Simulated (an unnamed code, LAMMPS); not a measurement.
# Glassy 79TiO2-21SiO2 (mol %) (99 atoms): where an added charge goes, part 2 of 4

Does an extra electron or hole in glassy 79TiO2-21SiO2 (mol %) (99 atoms) stay spread out, or do the atoms trap it?

unnamed code; Kohn-Sham DFT, PBE, PAW (set soft_2), plane waves.

The cell: 26 Ti, 7 Si and 66 O. The quench rate of 50 K/ps is many orders above laboratory rates. The network of bonds at the start is that of the classical potential that made the cell. Sampling is at Γ alone, for a cell whose shortest periodic width is 11 Å.

So far. Step 2 (Single point at the start): The r.m.s. force at the start is 1.1 eV/Å. Step 3 (Relaxation): The relaxation converged after 12 steps, 7.41 eV below its start, with a largest force component of 0.013 eV/Å.

## Step 4: Single point at the relaxed geometry

The electronic structure is read at the final geometry, in a run of its own.

The input, input.yaml:

```yaml
crystal:
  lattice:
    - [11.04811, 0.0, 0.0]
    - [0.0, 11.04811, 0.0]
    - [0.0, 0.0, 11.04811]
  atoms:
    - { symbol: Ti, position: [0.24718, 0.74003, 0.09358] }
    - { symbol: Ti, position: [0.24522, 0.5258, 0.88485] }
    - { symbol: Ti, position: [0.78975, 0.74812, 0.99885] }
    - { symbol: Ti, position: [0.45471, 0.67813, 0.72569] }
    - { symbol: Ti, position: [0.49641, 0.24733, 0.15546] }
    - { symbol: Ti, position: [0.41469, 0.51343, 0.25493] }
    [... 87 atom lines left out ...]
    - { symbol: O, position: [0.04549, 0.53149, 0.26671] }
    - { symbol: O, position: [0.49647, 0.43288, 0.12179] }
    - { symbol: O, position: [0.87721, 0.27745, 0.99908] }
    - { symbol: O, position: [0.14886, 0.99054, 0.17817] }
    - { symbol: O, position: [0.09866, 0.19003, 0.91766] }
    - { symbol: O, position: [0.56306, 0.54783, 0.32784] }
kpoints:
  mp_grid: { grid: [1, 1, 1] }
hamiltonian:
  xc: pbe
scf:
  occupations: { method: gaussian, width: 0.05 }
output:
  forces: true
  stress: true
  populations: true
  dos:
    method: { smearing: { sigma: 0.1 } }
    de: 0.1
    projected: { site_lists: { O: [O], Si: [Si], Ti: [Ti] } }
  eigenvalues: true
  write_density: true
  write_potential: true
  volumetric_format: npy
  elf: true
```

Started as:

```bash
dft run input.yaml --threads 4 --pin off --max-ram 8192MiB --backend cpu --events-out ev --progress --plain --runs-dir out
```

Numbers of over 12 decimals in the logs are rounded to 6 here.

The program printed:

```text
[...]
Crystal: 99 atoms, lattice volume = 1348.540 Å³
Basis set: ecut = 420 eV, 26193 PW (Γ), exchange–correlation on 150×150×150 points (8 copies of the dense FFT grid, shifted against one another)
Bands: 467, of which v1, the nominal top of the filled ones, is band 368 counted from 1 (367 counted from 0)
Symmetry: 1 space group operations
[...]
k-points: 1
[...]
SCF iter   1: F=—  HF=-107013.654301 eV  |F-HF|=—  |Δ(HF+E_count)|=         —  Δρ=3.96e-3  dr2=2.42e-1  ethr=1.77e-3  ⟨swp⟩=6.0  Hψ=1781  notcnv=0  defer=20
[...]
SCF iter  12: F=-107013.638715 eV  HF=-107013.638715 eV  |F-HF|=4.99e-9  |Δ(HF+E_count)|=   6.95e-8  Δρ=1.87e-6  dr2=5.79e-8  ethr=1.36e-11  ⟨swp⟩=13.0  Hψ=3047  notcnv=0
SCF 1 converged in 12 iterations: F = -107013.638715 eV  dr2 = 5.79e-8
[...]
SCF converged after 12 iterations
Free energy (F): -107013.638715 eV
[...]
Internal energy: -107013.638715 eV  (E = F + TS)
E sigma→0 (E₀):  -107013.638715 eV
Fermi energy:    5.870612 eV
[...]
--- Forces (eV/Å), atoms counted from 1 ---
  atom   1  Ti     0.00626953     0.00295946     0.00293040
  atom   2  Ti    -0.00089709    -0.00885177    -0.00261228
  atom   3  Ti    -0.00046725    -0.00575160    -0.00517729
  atom   4  Ti     0.00786666     0.00939378    -0.00102341
  atom   5  Ti     0.00576065    -0.00210338     0.00435287
  atom   6  Ti    -0.00150292    -0.00935054     0.00499334
  atom   7  Ti     0.00439330    -0.00299130     0.00788081
  atom   8  Ti    -0.00217090    -0.00269840    -0.00165883
  atom   9  Ti    -0.00258838    -0.00099120    -0.00250820
  atom  10  Ti    -0.00202963    -0.00518282     0.00458611
  atom  11  Ti     0.00352362     0.00628193     0.00315662
  atom  12  Ti     0.00806293    -0.00149774    -0.00049499
  atom  13  Ti     0.00575961    -0.00071923     0.00608079
  atom  14  Ti    -0.00056919     0.00631713    -0.00067357
[...]
atom  98  O     -0.00429957    -0.00474687    -0.00301994
  atom  99  O     -0.00418546     0.00101327    -0.00368062
  max |Σ_I F_I| component: 1.25e-4 eV/Å
--- Stress (GPa, compression-positive) ---
       -2.766703      -0.181998      -0.272100
       -0.181998       1.404555       0.460341
       -0.272100       0.460341      -0.241626
  P = ⅓ Tr σ = -0.5346 GPa (-5.346 kbar)
--- Band table (eV) ---
[...]
--- Löwdin populations: 99 sites ---
  site symbol       q [e]
     0     Ti     10.6500
     1     Ti     10.6467
     2     Ti     10.6347
[...]
98      O      6.7374
  spilling = 0.005050 (of n_electrons = 736.000000)
```

Wall time 34 s (4 threads of Arm Neoverse V1, shared host); peak memory 2 GiB.

Read from the output:

```yaml
free_energy: -107013.6387 eV
free_energy_per_atom: -1080.9458 eV/atom
scf_cycles: 12
pressure: -0.5346 GPa
r_m_s_force_component: 0.00438 eV/Å
longest_force: 0.01752 eV/Å
fermi_energy: 5.871 eV
spacing_of_highest_filled_and_lowest_empty_level: 2.932 eV
spilling_of_the_projection: 0.00505
```

Löwdin charges by element and coordination (they lack the spilled electrons, 0.038 e an atom on average):

| element | coordination | atoms | mean charge (e) | spread | least | most |
| --- | --- | --- | --- | --- | --- | --- |
| O | all | 66 | -0.658 | 0.063 | -0.784 | -0.544 |
| O | 2 | 52 | -0.646 | 0.064 | -0.784 | -0.544 |
| O | 3 | 14 | -0.702 | 0.0321 | -0.748 | -0.642 |
| Si | all | 7 | 1.69 | 0.0237 | 1.66 | 1.74 |
| Ti | all | 26 | 1.36 | 0.0221 | 1.31 | 1.41 |
| Ti | 4 | 14 | 1.36 | 0.015 | 1.34 | 1.39 |
| Ti | 5 | 10 | 1.36 | 0.0266 | 1.31 | 1.41 |
| Ti | 6 | 2 | 1.38 | 0.0264 | 1.35 | 1.41 |

States in the cell by windows of 1 eV, zero at the Fermi level; the larger projections on atomic orbitals stand beside the total:

| from (eV) | to (eV) | total | O p | Ti d |
| --- | --- | --- | --- | --- |
| -14 | -11 | 0.0 | 0.0 | 0.0 |
| -11 | -10 | 0.2 | 0.1 | 0.0 |
| -10 | -9 | 1.8 | 1.2 | 0.0 |
| -9 | -8 | 5.1 | 3.4 | 0.2 |
| -8 | -7 | 6.9 | 4.5 | 0.5 |
| -7 | -6 | 16.5 | 12.1 | 1.6 |
| -6 | -5 | 49.6 | 35.5 | 9.3 |
| -5 | -4 | 109.8 | 81.9 | 23.0 |
| -4 | -3 | 79.5 | 65.8 | 10.6 |
| -3 | -2 | 93.8 | 84.2 | 7.2 |
| -2 | -1 | 32.7 | 30.8 | 1.4 |
| -1 | 1 | 0.0 | 0.0 | 0.0 |
| 1 | 2 | 37.5 | 3.4 | 32.7 |
| 2 | 3 | 78.2 | 11.4 | 61.8 |

Between -26 and -14 eV lie 132 more states.

The stored curve holds about 528 of the 736 electrons; the rest, give or take the few that broadening carries across the Fermi level, lie in deeper levels below its range.

The levels nearest the highest filled one (over half full), pooled over k-points and spins:

| level less the highest filled one (eV) | occupation |
| --- | --- |
| -0.184 | 2 |
| -0.110 | 2 |
| -0.109 | 2 |
| -0.0856 | 2 |
| -0.0654 | 2 |
| 0 | 2 |
| 2.93 | 0 |
| 2.96 | 0 |
| 3.04 | 0 |
| 3.09 | 0 |
| 3.10 | 0 |
| 3.14 | 0 |

ELF in the ac plane at fractional y = 0.289, with atoms of Ti and Si and O within 0.2 Å of it. It is the smooth field of the valence electrons, not physical close to the nuclei.

Ten even steps from '0' (0.01) to '9' (0.81), each cell a mean:
```
0121366741455200001100005998984
0365212222100000012210001588631
0144213687410122112321100121132
1111016997411688751124431000233
6520026864212899983114431001245
9951003323533997993112210004799
9972000002422899862354200015998
9851000110001355311366410003699
6410001232100000000245310000145
0000000121000000110000000000000
0000000000001111221111100111221
0023200000012322222577642123432
0589852000002221114999982114430
3998995100000133215999982212210
4996896100002589953589742465300
2799863000005997983133226999730
0233210011005996994000038968961
0001100011003798873000049989961
1577641000000123210121014788730
5998995100110267731465200111100
6985894113663267732687401210000
2799842127998324312677300124520
0244366636999720001343102689972
0000561454999720000000016996995
```
Columns run along a (11.0 Å), rows up along c (11.0 Å). Atoms in or near the plane, at fractional coordinates: Ti at (0.20, 0.01), Si at (0.62, 0.80), Si at (0.53, 0.46), Si at (0.82, 0.44), O at (0.49, 0.32), O at (0.10, 0.15), O at (0.85, 0.29), O at (0.10, 0.40), O at (0.88, 0.00).

Valence density in the ac plane at fractional y = 0.289, with atoms of Ti and Si and O within 0.2 Å of it. It is the smooth field of the valence electrons, not physical close to the nuclei.

Values in e/Å³, 13 rows by 16 columns, each cell a mean:
```
0.1 0.2 1.1 3.1 0.7 0.2 0.1 0.0 0.0 0.1 0.1 0.0 0.1 1.5 2.4 0.4
0.2 0.2 0.1 0.5 0.8 0.3 0.1 0.2 0.2 0.2 0.3 0.2 0.1 0.1 0.3 0.6
0.7 0.1 0.1 0.4 1.0 0.8 0.5 2.8 2.3 0.4 0.2 0.3 0.1 0.0 0.3 1.2
2.4 0.2 0.0 0.1 0.3 0.7 0.4 1.7 1.3 0.3 0.3 0.2 0.0 0.0 0.4 3.3
0.3 0.1 0.0 0.1 0.1 0.1 0.0 0.1 0.1 0.1 0.2 0.1 0.0 0.0 0.1 0.4
0.0 0.0 0.1 0.1 0.1 0.0 0.1 0.1 0.2 0.1 0.1 0.1 0.1 0.1 0.1 0.1
0.1 0.4 0.3 0.1 0.0 0.0 0.1 0.3 0.2 0.4 1.0 1.0 0.3 0.3 0.3 0.1
0.5 4.3 2.6 0.2 0.0 0.0 0.1 0.5 0.5 0.4 1.5 1.4 0.4 0.3 0.3 0.1
0.2 1.6 1.0 0.1 0.0 0.0 0.3 3.5 3.2 0.3 0.1 0.1 0.5 2.5 1.3 0.1
0.1 0.3 0.3 0.1 0.1 0.0 0.2 1.7 1.5 0.2 0.0 0.0 0.5 3.5 1.8 0.1
0.4 3.2 1.9 0.2 0.0 0.1 0.2 2.1 2.6 0.3 0.2 0.1 0.2 0.4 0.2 0.1
0.4 3.0 2.1 0.7 0.3 1.0 0.7 1.3 1.6 0.3 0.3 0.2 0.2 0.4 0.3 0.1
0.1 0.2 2.8 7.5 1.9 1.7 1.0 0.1 0.1 0.1 0.1 0.1 0.2 2.2 3.4 0.4
```
Columns run along a (11.0 Å), rows up along c (11.0 Å). Atoms in or near the plane, at fractional coordinates: Ti at (0.20, 0.01), Si at (0.62, 0.80), Si at (0.53, 0.46), Si at (0.82, 0.44), O at (0.49, 0.32), O at (0.10, 0.15), O at (0.85, 0.29), O at (0.10, 0.40), O at (0.88, 0.00).

Between filled and empty levels lie 2.93 eV (at Γ alone); a semilocal functional tends to put such gaps too low. In a disordered cell it changes from sample to sample, and tail or defect levels can set it. Mean Löwdin charges: O -0.66, Si +1.69, Ti +1.36 e (they miss 0.51 % of the electrons, so they add up to more than the cell's charge). The largest share in the top eV of filled states is O p (93 % of the projected weight), and in the lowest eV of empty states Ti d (87 % of the projected weight).

## Step 5: An extra electron, atoms held

The electron count changes by one with the atoms held: a vertical process, on a uniform background, with spin and a narrow Fermi–Dirac smearing. Its energy against the neutral cell hangs on the program's zero of potential.

The input, input.yaml:

```yaml
crystal:
  lattice:
    - [11.04811, 0.0, 0.0]
    - [0.0, 11.04811, 0.0]
    - [0.0, 0.0, 11.04811]
  atoms:
    [... the 99 atom lines of step 4 ...]
total_charge: -1
kpoints:
  mp_grid: { grid: [1, 1, 1] }
hamiltonian:
  xc: pbe
scf:
  occupations: { method: fermi_dirac, width: 0.01 }
  lower_state_search: "off"
output:
  forces: true
  stress: true
  populations: true
  dos:
    method: { smearing: { sigma: 0.08 } }
    de: 0.1
    projected: { site_lists: { O: [O], Si: [Si], Ti: [Ti] } }
  eigenvalues: true
  write_density: true
  write_potential: true
  volumetric_format: npy
magnetization:
  spin_polarized: true
  initial_magnetization: 1
```

The program printed:

```text
[...]
Crystal: 99 atoms, lattice volume = 1348.540 Å³
Basis set: ecut = 420 eV, 26193 PW (Γ), exchange–correlation on 150×150×150 points (8 copies of the dense FFT grid, shifted against one another)
Bands: 468, of which v1, the nominal top of the filled ones, is band 369 counted from 1 (368 counted from 0)
Symmetry: 1 space group operations
[...]
k-points: 1
[...]
Starting moments: Σ|m| = 1 μB on 99 of 99 sites
[...]
SCF iter   1: F=—  HF=-107039.374278 eV  |F-HF|=—  |Δ(HF+E_count)|=         —  Δρ=4.51e-2 (↑4.51e-2 ↓4.32e-2)  dr2=3.19e2  dr2_m=2.14e-1  M=1.000 μB ∫|m|=1.061 μB  β_m=1.00  ethr=3.10e-3  ⟨swp⟩=6.0  Hψ=3350  notcnv=0  defer=106
[...]
spin=Collinear: Resta preconditioning applied to the charge; magnetization (m = ρ↑ − ρ↓) channel mixes plain (no charge-response kernel on spin).
SCF iter   2: F=—  HF=-107021.019912 eV  |F-HF|=—  |Δ(HF+E_count)|=         —  Δρ=3.06e-2 (↑3.06e-2 ↓2.96e-2)  dr2=6.38e1  dr2_m=1.57e-1  M=0.084 μB ∫|m|=0.269 μB  β_m=0.30  ethr=3.10e-3  ⟨swp⟩=3.0  Hψ=2299  notcnv=0  defer=171
[...]
spin=Collinear: Kerker preconditioning applied to the charge; magnetization (m = ρ↑ − ρ↓) channel mixes plain (no charge-response kernel on spin).
SCF iter   3: F=—  HF=-107012.942035 eV  |F-HF|=—  |Δ(HF+E_count)|=    8.08e0  Δρ=1.95e-2 (↑1.95e-2 ↓1.90e-2)  dr2=3.20e1  dr2_m=7.62e-2  M=0.365 μB ∫|m|=0.476 μB  β_m=0.30  ethr=3.10e-3  ⟨swp⟩=2.0  Hψ=1638  notcnv=0  defer=168
[...]
SCF iter   8: F=—  HF=-107006.361558 eV  |F-HF|=—  |Δ(HF+E_count)|=   5.39e-2  Δρ=2.80e-3 (↑2.80e-3 ↓2.80e-3)  dr2=1.48e0  dr2_m=6.77e-3  M=0.998 μB ∫|m|=1.139 μB  β_m=0.30  ethr=3.45e-4  ⟨swp⟩=4.0  Hψ=978  notcnv=0  defer=159
[...]
spin-set hold released at iteration 8 (site moments contracting): the magnetisation degrees of freedom join the quasi-Newton model from the next iteration; the mixer history was flushed
SCF iter   9: F=—  HF=-107006.371359 eV  |F-HF|=—  |Δ(HF+E_count)|=   9.80e-3  Δρ=2.56e-3 (↑2.56e-3 ↓2.20e-3)  dr2=1.30e0  dr2_m=1.11e-2  M=0.999 μB ∫|m|=1.161 μB  β_m=0.65  ethr=2.01e-4  ⟨swp⟩=1.5  Hψ=930  notcnv=0  defer=159
[...]
SCF iter  37: F=-107006.235519 eV  HF=-107006.235519 eV  |F-HF|=2.76e-8  |Δ(HF+E_count)|=   2.65e-9  Δρ=7.30e-7 (↑7.30e-7 ↓4.68e-7)  dr2=3.67e-8  dr2_m=6.04e-10  M=1.000 μB ∫|m|=1.256 μB  ethr=5.97e-12  ⟨swp⟩=6.0  Hψ=4319  notcnv=0
SCF 1 converged in 37 iterations: F = -107006.235519 eV  dr2 = 3.67e-8
[...]
SCF converged after 37 iterations
Magnetization: 0.9995 μB (368.9998 up, 368.0002 down)
Absolute magnetization: 1.2548 μB (∫|ρ↑−ρ↓|, with the PAW one-centre terms)
[...]
Per-site moments (μB) at R_I (Å): [(0.036392, 0.726560), (0.023502, 0.728432), (0.020663, 0.753968), (0.022937, 0.757158), (0.077054, 0.746698), [...]
Free energy (F): -107006.235519 eV
[...]
Internal energy: -107006.222327 eV  (E = F + TS)
E sigma→0 (E₀):  -107006.228923 eV
Entropy (-TS):   -0.013192 eV (-0.133 meV/atom)
Fermi energy:    7.470047 eV
[...]
--- Forces (eV/Å), atoms counted from 1 ---
  atom   1  Ti     0.17964646     0.19836965     0.09502543
  atom   2  Ti     0.05189503     0.18732944     0.03611195
  atom   3  Ti     0.00130691     0.20043053    -0.04020525
  atom   4  Ti    -0.09768269     0.12119862     0.06881614
  atom   5  Ti    -0.11822135    -0.17937137    -0.15221024
  atom   6  Ti     0.04236215    -0.05442180    -0.12791636
  atom   7  Ti     0.10683405    -0.00166992    -0.04249715
  atom   8  Ti     0.16591925    -0.04110689     0.00812481
  atom   9  Ti     0.10070625     0.20759585    -0.13123338
  atom  10  Ti    -0.13474393    -0.15763014     0.07130319
  atom  11  Ti    -0.18665612    -0.01876117     0.03895215
  atom  12  Ti    -0.20600366     0.01010350     0.24146546
  atom  13  Ti     0.14104646    -0.07815142    -0.11054368
  atom  14  Ti     0.09371551    -0.13717320     0.12886042
[...]
atom  98  O      0.03341352     0.00705963    -0.00291542
  atom  99  O      0.18136701     0.05414421     0.08500608
  max |Σ_I F_I| component: 3.67e-5 eV/Å
--- Stress (GPa, compression-positive) ---
       -2.681812      -0.171991      -0.213441
       -0.171991       1.466251       0.483959
       -0.213441       0.483960      -0.190111
  P = ⅓ Tr σ = -0.4686 GPa (-4.686 kbar)
--- Band table (eV) ---
[...]
--- Löwdin populations: 99 sites ---
  site symbol       q [e]    m [muB]
     0     Ti     10.6709     0.0615
     1     Ti     10.6625     0.0380
     2     Ti     10.6492     0.0315
[...]
98      O      6.7457    -0.0005
  spilling = 0.005077 (of n_electrons = 737.000000)
```

Run time: 2.4 min. Hardware: 4 threads; peak memory 3.3 GiB.

An extra electron, atoms held: the energy stands 7.40 eV above that of the reference, with a moment of 1.00 μB.

The levels nearest the highest filled one (over half full), pooled over k-points and spins:

| level less the highest filled one (eV) | occupation |
| --- | --- |
| -3.11 | 1 |
| -3.04 | 1 |
| -3.04 | 1 |
| 0 | 0.647 |
| 0.0122 | 0.35 |
| 0.0653 | 0.003 |
| 0.0908 | 0 |
| 0.0948 | 0 |

Spin density in the ac plane at fractional y = 0.289, with atoms of Ti and Si and O within 0.2 Å of it.

Values in units of 1e-2 e/Å³, 13 rows by 16 columns, each cell a mean:
```
 0.0  0.0  0.1  0.1  0.1  0.0  0.0  0.0  0.0  0.0  0.0  0.0  0.0 -0.1 -0.1  0.0
 0.0  0.0  0.0  0.0  0.0  0.0  0.0  0.0  0.0  0.0  0.0  0.0  0.0  0.0  0.1  0.1
 0.0  0.0  0.0  0.0  0.0  0.0  0.0  0.0  0.0  0.0  0.0  0.0  0.0  0.0  0.0  0.0
-0.1  0.0  0.0  0.0  0.1  0.1  0.0  0.0  0.0  0.0  0.0  0.0  0.0  0.0  0.0 -0.1
 0.0  0.0  0.0  0.0  0.0  0.0  0.0  0.0  0.0  0.0  0.0  0.0  0.0  0.0  0.0  0.0
 0.0  0.0  0.0  0.0  0.0  0.0  0.0  0.0  0.0  0.0  0.0  0.0  0.0  0.0  0.0  0.0
 0.0  0.0  0.0  0.0  0.0  0.0  0.0  0.0  0.0  0.0  0.0  0.0  0.0  0.0  0.0  0.0
 0.0  0.0  0.0  0.0  0.0  0.0  0.0  0.0  0.0  0.0  0.0  0.0  0.0  0.0  0.0  0.0
 0.0  0.0  0.0  0.0  0.0  0.0  0.0 -0.1  0.0  0.0  0.0  0.0  0.0  0.0  0.0  0.0
 0.0  0.0  0.0  0.0  0.0  0.0  0.0  0.0  0.0  0.0  0.0  0.0  0.0  0.0  0.0  0.0
 0.0  0.0  0.0  0.0  0.0  0.0  0.2  3.6  2.3  0.6  0.0  0.1  0.1  0.2  0.1  0.0
 0.0  0.0  0.0  0.0  0.0  0.0  0.2  1.7  2.9  0.9  0.0  0.1  0.2  0.2  0.2  0.0
 0.0  0.0  0.3  0.5  0.2 -0.1 -0.1  0.0  0.1  0.1  0.0  0.0  0.1 -0.1 -0.1  0.0
```
Columns run along a (11.0 Å), rows up along c (11.0 Å). Atoms in or near the plane, at fractional coordinates: Ti at (0.20, 0.01), Si at (0.62, 0.80), Si at (0.53, 0.46), Si at (0.82, 0.44), O at (0.49, 0.32), O at (0.10, 0.15), O at (0.85, 0.29), O at (0.10, 0.40), O at (0.88, 0.00).

[end of part 2 of 4]

[Logs are printed without paths, hosts, clocks, repeated set-up lines and the standing remarks that a program may print on its own settings, such as how far it seeks lower states.]

[Hosts, paths, dates, database ids (printed as entryN), source tags and the programs' standing remarks are cut or masked in the printed files.]
